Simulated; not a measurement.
### Work function of Au(111): what the settings cost and change

The cell holds 7 atoms: 7 Au. Cell: a = 2.885 Å, b = 2.885 Å, c = 32.134 Å, α = 90.0°, β = 90.0°, γ = 60.0°. Vacuum lies along c.

```xyz
7
Lattice="2.8850 0.0000 0.0000 1.4425 2.4985 0.0000 0.0000 0.0000 32.1335" Properties=species:S:1:pos:R:3
Au    0.0000    0.0000    9.0000
Au    1.4425    0.8328   11.3556
Au    2.8850    1.6657   13.7112
Au    0.0000    0.0000   16.0668
Au    1.4425    0.8328   18.4224
Au    2.8850    1.6657   20.7779
Au    0.0000    0.0000   23.1335
```

- method: plane-wave DFT, PBE, built-in PAW (and 8 further levels or steps)
- program: unnamed code
- settings of one run: metal Au, face 111, setting PBE, built-in PAW (420 eV)
- cost: 11 runs, 19 min in all on 4 threads of Arm Neoverse N1, shared host (the runs of this entry)
- notes: The program’s warnings: xc potential rough in thin density. The ladder’s slabs use the tabulated experimental lattice constant (two decimals; a low-temperature value for the alkali metals).
- work function, PBE, built-in PAW (420 eV): 5.164 eV
- work function, LDA, built-in PAW (420 eV): 5.583 eV
- work function, RPBE, built-in PAW (420 eV): 4.983 eV
- work function, r2SCAN, built-in PAW (500 eV): 5.182 eV
- work function, LDA, norm-conserving (1034 eV): 5.589 eV
- work function, PBE, all layers relaxed: 5.275 eV
- work function, PBE with spin-orbit coupling (420 eV): 5.191 eV

PBE on the default files gives 5.16 eV, and the settings tried spread the value from 4.98 to 5.59 eV. At one geometry LDA lies 0.42 eV above PBE.

[Logs are printed without paths, hosts, clocks, repeated set-up lines and the standing remarks that a program may print on its own settings, such as how far it seeks lower states.]

[Hosts, paths, dates, database ids (printed as entryN), source tags and the programs' standing remarks are cut or masked in the printed files.]

[Maps of the electrostatic potential energy from the program leave out the sawtooth potential of an applied field or a dipole correction, so their vacuum need not be flat; planar profiles and work functions include it.]
